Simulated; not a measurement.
## GaP (zincblende (110) film, 5 layers): band gap by G0W0 on LDA

How far does one-shot GW move the LDA gap of GaP (zincblende (110) film, 5 layers)?

Calculated with an electronic-structure code; LDA, then G0W0 on it, plane waves, PAW.

**1. The starting structure**

The cell holds 10 atoms: 5 Ga and 5 P. Its edges and angles: a = 3.854 Å, b = 5.450 Å, c = 39.100 Å, α = 90.0°, β = 90.0°, γ = 90.0°. It derives from GaP. Vacuum lies along c.

As a file:

```cif
data_structure
_symmetry_space_group_name_H-M 'P 1'
_symmetry_Int_Tables_number 1
_cell_length_a 3.8541
_cell_length_b 5.4505
_cell_length_c 39.1000
_cell_angle_alpha 90.000
_cell_angle_beta 90.000
_cell_angle_gamma 90.000
_cell_volume 821.36
loop_
_atom_site_label
_atom_site_type_symbol
_atom_site_fract_x
_atom_site_fract_y
_atom_site_fract_z
_atom_site_occupancy
Ga1 Ga 0.00000 0.05318 0.41401 1
P2 P 0.50000 0.25789 0.39839 1
Ga3 Ga 0.50000 0.47874 0.45007 1
P4 P 0.00000 0.72626 0.45154 1
Ga5 Ga 0.00000 0.98336 0.50000 1
P6 P 0.50000 0.23452 0.50000 1
Ga7 Ga 0.50000 0.47874 0.54993 1
P8 P 0.00000 0.72626 0.54846 1
Ga9 Ga 0.00000 0.05318 0.58599 1
P10 P 0.50000 0.25789 0.60161 1
```

The structure was relaxed with LDA (ions only). The runs that relaxed it are not among those shown. The default PAW set here is soft_2. Its files were made with PBE. The Coulomb interaction is cut off across the vacuum.

**2. The LDA band structure**

Levels along a band path, at the cheap level, show where the edges lie and whether the meshes to come will hold them.

This step: DFT, LDA, plane waves, PAW.

Contents of input.yaml:

```yaml
crystal:
  lattice:
    - [3.8540855109, 0.0, 0.0]
    - [0.0, 5.4505, 0.0]
    - [0.0, 0.0, 39.1]
  atoms:
    - { symbol: Ga, position: [0.0, 0.0531789809, 0.414009429] }
    - { symbol: P, position: [0.5, 0.2578852108, 0.3983916418] }
    - { symbol: Ga, position: [0.5, 0.478742144, 0.4500694113] }
    - { symbol: P, position: [0.0, 0.7262558096, 0.4515372254] }
    - { symbol: Ga, position: [0.0, -0.0166443254, 0.5] }
    - { symbol: P, position: [0.5, 0.2345200346, 0.5] }
    - { symbol: Ga, position: [0.5, 0.478742144, 0.5499305887] }
    - { symbol: P, position: [0.0, 0.7262558096, 0.5484627746] }
    - { symbol: Ga, position: [0.0, 0.0531789809, 0.585990571] }
    - { symbol: P, position: [0.5, 0.2578852108, 0.6016083582] }
  periodic: [true, true, false]
kpoints:
  mp_grid: { grid: [6, 4, 1] }
  band_path:
    path: [[0, 0, 0], [0.5, 0, 0], [0.5, 0.5, 0], [0, 0.5, 0], [0, 0, 0]]
    npoints: 6
hamiltonian:
  xc: lda
scf:
  occupations: { method: fermi_dirac, width: 0.02 }
  n_extra_bands: 7
output:
  eigenvalues: true
  write_density: true
  write_potential: true
  elf: true
  volumetric_format: npy
```

Command:

```
> dft run input.yaml --threads 3 --pin off --max-ram 64512MiB --backend cuda --events-out ev --progress --plain --runs-dir out --devices 1 --max-vram 24GiB  # rebuilt from the run's record
```

Numbers of over 12 decimals in the logs are rounded to 6 here.

What it wrote:

```text
scf.n_extra_bands = 7 over 45 filled bands (N_el = 90.0): the run solves 52 bands
GPUs: using 1 of 1 available (devices: 1).
Engine: dft, x86_64-unknown-linux-gnu
Pseudopotentials: kind: paw
Pseudopotential: Ga, paw, valence charge 13, recommended cutoff 420 eV (normal), Ga.paw
Pseudopotential: P, paw, valence charge 5, recommended cutoff 420 eV (normal), P.paw
Functional definition: SPW92
  exchange = slater_x
  correlation = pw_c
device memory: the entry about to start is reckoned to put 6.7 GiB on a device that reports 56.7 GiB free (of which the cap on the GPU budget leaves the run 24.0 GiB)
GPU FFT provider: cuFFT
GPU libraries: cuBLAS 13.8.2, cuFFT 12.4.0, cuSOLVER 12.3.4
Crystal: 10 atoms, lattice volume = 821.362 Å³
Basis set: ecut = 420 eV, 16081 PW (Γ)
Bands: 52, of which v1, the nominal top of the filled ones, is band 45 counted from 1 (44 counted from 0)
Symmetry: 4 space group operations
Space group: Pmm2 (ITA 25), of the structure as read, at distance tolerance 9.4e-5 Å
k-points: 12 of 24 (time reversal used)
Non-local potential: Ga, projectors of the file, l = 0: 2, l = 1: 2, l = 2: 3, l = 3: 1
Non-local potential: P, projectors of the file, l = 0: 2, l = 1: 2, l = 2: 2
PAW form: soft (Blöchl's): semilocal exchange-correlation on the pseudo side does not see the compensation charge
PAW frozen core: Ga, regenerated for the run's functional, and the local potential with it (the file was generated under x = pbe(κ = 0.804, μ = 0.219515), c = pbe(β = 0.066725))
PAW frozen core: P, regenerated for the run's functional, and the local potential with it (the file was generated under x = pbe(κ = 0.804, μ = 0.219515), c = pbe(β = 0.066725))
PAW one-centre angular grid: Ga, 590 points (default); XC on 64 Gauss nodes
PAW one-centre angular grid: P, 110 points (default); XC on 64 Gauss nodes
Initial density: superposition of atomic densities (neutral atoms: chi_scale 0, normalization atom), corrected by the library's trained network
Initial wavefunctions: pseudopotential atomic-orbital guess
GPU buffer pool allocated for 291600 grid points (all kernels)
GPU transforms: local potential and band sums: pruned to the plane-wave sphere, on 25×40×270
Functional: x = slater, c = lda
SCF iter   1: F=—  HF=-22166.198017 eV  |F-HF|=—  |Δ(HF+E_count)|=         —  Δρ=3.13e-3  dr2=8.12e-2  ethr=1.77e-3  ⟨swp⟩=13.2  Hψ=3724  notcnv=0  defer=1
preconditioner: auto → Resta (q_TF=auto, 1.887 Å⁻¹)  ε∞=1.9  [insulator: Δε(μ)=0.810 eV  Ē_g=13.114 eV  σ=0.020 eV  W_gap=1.00  n_scr=82 (ndim 8)  ℏωp=12.3 eV  f_vac=0.718  D(μ)=0.00/eV (n_scr^D=0)  ε∞_Penn≈1.9  vacuum switching on, ρ_ref=1.2e-2 e/Å³]
SCF iter   2: F=—  HF=-22166.176932 eV  |F-HF|=—  |Δ(HF+E_count)|=   2.11e-2  Δρ=1.44e-3  dr2=2.32e-2  ethr=9.03e-5  ⟨swp⟩=4.2  Hψ=1336  notcnv=0  defer=21
SCF iter   3: F=—  HF=-22166.176088 eV  |F-HF|=—  |Δ(HF+E_count)|=   8.44e-4  Δρ=7.06e-4  dr2=1.69e-2  ethr=2.58e-5  ⟨swp⟩=4.2  Hψ=1254  notcnv=0  defer=21
SCF iter   4: F=—  HF=-22166.173846 eV  |F-HF|=—  |Δ(HF+E_count)|=   2.24e-3  Δρ=2.54e-4  dr2=3.64e-4  ethr=1.88e-5  ⟨swp⟩=3.2  Hψ=858  notcnv=0  defer=21
SCF iter   5: F=—  HF=-22166.173710 eV  |F-HF|=—  |Δ(HF+E_count)|=   1.36e-4  Δρ=5.32e-5  dr2=2.34e-5  ethr=4.04e-7  ⟨swp⟩=3.6  Hψ=1608  notcnv=0  defer=21
SCF iter   6: F=—  HF=-22166.173918 eV  |F-HF|=—  |Δ(HF+E_count)|=   2.07e-4  Δρ=1.85e-5  dr2=3.15e-6  ethr=2.60e-8  ⟨swp⟩=2.7  Hψ=1382  notcnv=0  defer=21
SCF iter   7: F=—  HF=-22166.173918 eV  |F-HF|=—  |Δ(HF+E_count)|=   5.17e-8  Δρ=4.63e-6  dr2=3.40e-7  ethr=3.50e-9  ⟨swp⟩=2.7  Hψ=1430  notcnv=0  defer=21
SCF iter   8: F=-22166.173918 eV  HF=-22166.173918 eV  |F-HF|=1.38e-10  |Δ(HF+E_count)|=  5.09e-11  Δρ=1.68e-6  dr2=2.74e-8  ethr=1.11e-10  ⟨swp⟩=13.3  Hψ=2254  notcnv=0
SCF 1 converged in 8 iterations: F = -22166.173918 eV  dr2 = 2.74e-8
  greatest PAW one-centre occupation: 0.995 electrons in one spin orbital (limit 2), on the Ga atom at site 8 (counted from 0), in its partial waves of l = 2
device memory: the entry about to start is reckoned to put 8.2 GiB on a device that reports 56.5 GiB free (of which the cap on the GPU budget leaves the run 23.9 GiB)
NSCF: frozen V_eff on 25 k-points, pencils in batches of 32, up to order 232
WARN: The output density's exchange-correlation potential varies sharply where the density is thin. Do not read a vacuum level from v_tot or v_xc, or from such a field of the output density. On a cell that repeats whose density bears no net charge and no dipole along the vacuum's axis use v_es (v_loc + v_h of the components); under efield.dipole_correction with no amplitude use v_es + v_field, which holds any externa [...]
SCF converged after 8 iterations
Free energy (F): -22166.173918 eV
Harris-Foulkes:  -22166.173918 eV  (|F-HF|=1.38e-10)
Internal energy: -22166.173918 eV  (E = F + TS)
E sigma→0 (E₀):  -22166.173918 eV
Fermi energy:    -5.117028 eV
--- Per-component energies (eV) ---
  E_band       = -1423.627238
  E_kinetic    = 929.888729
  E_local      = -248005.023384  (includes V_loc(G=0)·N_el)
  E_nonlocal   = 2308.512245
  E_hartree    = 123022.077539
  E_xc         = -648.205355
  E_vxc        = -594.974669  (∫ρ·V_xc dr)
  E_paw        = -12261.738358  (= ΣΔE_a)
  E_vpaw       = -2106.212965  (= ΣTr[D̂ρ^β])
  E_aug_tail   = -0.000581  (compensation charges beyond the density's cutoff)
  E_ewald      = 112479.086090
  E_core_change = 9.229157  (= ΣΔE_core)
  E_smearing   = -0.000000  (= −TS)
  E_closure    = -0.000000  (closes the sum)
  Σ components = -22166.173918   (vs F -22166.173918, Δ=0.00e0)
--- Band table (eV; the first three rows and the last of 12) ---
[... rows of the band table ...]
```

Wall time 5.8 s (1 × NVIDIA H100 80GB HBM3 (shared by 3 runs) with 3 threads of AMD EPYC 7R13 (Zen 3), shared host); peak memory 1.3 GiB; 7.5 s of CPU time.

Reading the cycles: dr2 is the Hartree energy of the density residual (eV), the measure of convergence; HF is the Harris–Foulkes estimate of the energy, which meets the free energy F at convergence.

This step gave:

```
filled bands                    : 45
gap                             : 0.8838 eV
valence top at                  : Γ
conduction bottom at            : X
least direct gap                : 1.487 eV
cell height                     : 39.1 Å
thickness between outer atoms   : 7.946 Å
ionisation potential (top face) : 5.559 eV
electron affinity (top face)    : 4.675 eV
```

The gap is indirect, with the least direct gap 0.60 eV higher.

The electronic bands at the labelled points (eV, zero at the top of the highest nominally filled band):

| point | band 42 | band 43 | band 44 | band 45 | band 46 | band 47 | band 48 | band 49 |
| --- | --- | --- | --- | --- | --- | --- | --- | --- |
| Γ | -0.44 | -0.33 | -0.33 | 0.00 | 1.58 | 1.78 | 2.05 | 2.63 |
| halfway | -1.65 | -1.36 | -0.94 | -0.46 | 1.84 | 2.10 | 2.92 | 2.93 |
| X | -1.82 | -1.64 | -1.08 | -0.60 | 0.88 | 1.42 | 1.87 | 2.52 |
| halfway | -1.73 | -1.45 | -0.95 | -0.52 | 1.45 | 1.50 | 2.56 | 2.92 |
| S | -1.70 | -1.41 | -0.70 | -0.45 | 1.34 | 2.48 | 2.79 | 3.12 |
| halfway | -1.37 | -1.10 | -0.77 | -0.41 | 2.11 | 2.46 | 3.16 | 3.22 |
| Y | -1.13 | -0.96 | -0.74 | -0.72 | 1.63 | 1.72 | 1.94 | 2.56 |
| halfway | -0.75 | -0.61 | -0.57 | -0.26 | 1.57 | 2.05 | 2.21 | 2.32 |
| Γ | -0.44 | -0.33 | -0.33 | 0.00 | 1.58 | 1.78 | 2.05 | 2.63 |

The electronic bands as a text plot (rows in eV, shown from -2.0 to 2.3 only):

```
    2.2 | +++                                  ++       ++++
    2.0 |+   ++++++  +++  ++                +++       ++  +++++++
    1.9 |++++   +++     ++      ++       +++     +++++  ++    +++
    1.7 |          ++                               ++++    ++
    1.5 |+         +++++++    ++++    +++             ++++++  +++
    1.3 |                 ++++    ++++
    1.1 |            +++    ++
    1.0 |               ++++
    0.8 |
    0.6 |
    0.4 |
    0.2 |
    0.0 |*                                                      *
   -0.1 |                                                     **
   -0.3 |****                               ***         *********
   -0.5 |************     ******************   *****  **  *******
   -0.7 | ***        *****        ****      ******************
   -0.9 |       ***           ****    ******            **
   -1.0 |*         ***********           ************************
   -1.2 |    ***                      ******     *******
   -1.4 | ***********         ***********   ********
   -1.6 |       ***  *********              ***
   -1.8 |          *********  ********   ***
   -2.0 |    ******  ***********  **  ***
         Γ               X           S               Y          Γ
```

Valence density in the cb plane at fractional x = 0.000, with atoms of Ga and P within 0.2 Å of it. It is the smooth field of the valence electrons, not physical close to the nuclei.

Ten steps, logarithmic in the rise over the least value, from '0' (0 e/Å³) to '9' (29 e/Å³), each cell a mean:
```
00000000000000000000013532111126984211123442
00000000000000000000001122222223442222222211
00000000000000000000000112222221111222222100
00000000000000000000000012101211011220022100
00000000000000000000000012212210001121121000
00000000000000000000000001222100000122211000
00000000000000000000000000111000000011110000
00000000000000000000000000000000000000000000
00000000000000000000000000000000000000000000
00000000000000000000000000000000000000000000
00000000000000000000011110000000000000001111
00000000000000000000013531000001111000012442
00000000000000000000138973100013542100015995
00000000000000000000138973100126984100125995
```
Columns run along c (16.0 Å, from fractional 0.20 to 0.61 of the cell), rows up along b (5.5 Å). Atoms in or near the plane, at fractional coordinates: Ga at (0.41, 0.05), P at (0.45, 0.73), Ga at (0.50, 0.98), P at (0.55, 0.73), Ga at (0.59, 0.05).

Electrostatic potential energy in the cb plane at fractional x = 0.000, with atoms of Ga and P within 0.2 Å of it. With pseudopotentials it is smooth inside the atoms' cores, unlike the true potential.

Ten even steps from '0' (-43 eV) to '9' (0 eV), each cell a mean:
```
99999999999999999999853336788753333688874334
99999999999999999999887677545764335764467667
99999999999999999999998884000477677610027889
99999999999999999999999972000278988500006899
99999999999999999999999984000489998610017999
99999999999999999999999987424789999863368999
99999999999999999999999999888999999988889999
99999999999999999999999999999999999999999999
99999999999999999999999999999999999999999999
99999999999999999999999899999999999999999889
99999999999999999999987678899999899999987667
99999999999999999999863336899987668899874334
99999999999999999999743334789864335899853333
99999999999999999999733334789843333689853333
```
Columns run along c (16.0 Å, from fractional 0.20 to 0.61 of the cell; values clipped at the 3rd and 97th percentile), rows up along b (5.5 Å). Atoms in or near the plane, at fractional coordinates: Ga at (0.41, 0.05), P at (0.45, 0.73), Ga at (0.50, 0.98), P at (0.55, 0.73), Ga at (0.59, 0.05).

[end of part 1 of 2]

[Paths, hosts, dates, memory and timing lines, banners, echoed tables and standing remarks are left out of the program output.]

[Logs are printed without paths, hosts, clocks, repeated set-up lines and the standing remarks that a program may print on its own settings, such as how far it seeks lower states.]

[Runs of the session that timed out or met a known fault of the program may be left out.]

[Cells called generated may have been cut or substituted from an entry of the Crystallography Open Database or the Materials Project.]

[Hosts, paths, dates, database ids (printed as entryN), source tags and the programs' standing remarks are cut or masked in the printed files.]
